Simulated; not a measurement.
Records of electronic-structure calculations.

**A ladder of settings on twisted graphene monolayer on bilayer, 21.79° (42 atoms)**

The cell holds 42 atoms: 42 C. Cell: a = 6.508 Å, b = 6.509 Å, c = 20.690 Å, α = 90.0°, β = 90.0°, γ = 120.0°. It derives from C (graphene). graphene (a = 2.46 A) under graphene (a = 2.46 A), monolayer on bilayer, commensurate cell of 7 unit cells a layer, twist 21.79 deg; facing atoms 3.32, 3.37 A apart; 14 A of vacuum; minimised with a classical potential. Regions: layer 1, 14 atoms (14 C); layer 2, 14 atoms (14 C); layer 3, 14 atoms (14 C). Vacuum lies along c.

```yaml
method: Kohn-Sham DFT, PBE+D4, PAW (set soft_2), plane waves (and 4 further levels or steps)
program: unnamed code
settings_of_one_run: cutoff 420 eV, 3×3×1 k-mesh, Fermi-Dirac occupations, smearing width 0.025 eV, threads 4, repeats 1×1×1
cost: 7 runs, 90 s in all on 4 threads of Intel Xeon 6975P-C (Granite Rapids), shared host (the runs of this entry)
notes: The program’s warnings: structure snapped to symmetry and xc potential rough in thin density. At 42 atoms the run with support functions medium takes roughly 5.3 times the time of plane waves (whose run also made extra analyses, so the like-for-like ratio is larger), in 12 SCF cycles against 10. Beside vacuum, support functions can miss their usual error bounds without a warning.
free_energy_per_atom: -251.0747 eV/atom
r_m_s_force_component: 0.02167 eV/Å
potential_in_mid_vacuum_over_the_fermi_level: 4.266 eV
wall_time_of_the_7_dft_runs: 90 s
```

Among the changes of functional, dispersion, potentials or spin set against this reference, functional BLYP+D4 moves the forces most, by 14 meV/Å r.m.s. Among numerical settings the force difference runs from 0.098 meV/Å (cutoff 500 eV) to 7.3 meV/Å (cutoff 250 eV).

[Logs are printed without paths, hosts, clocks, repeated set-up lines and the standing remarks that a program may print on its own settings, such as how far it seeks lower states.]

[Hosts, paths, dates, database ids (printed as entryN), source tags and the programs' standing remarks are cut or masked in the printed files.]
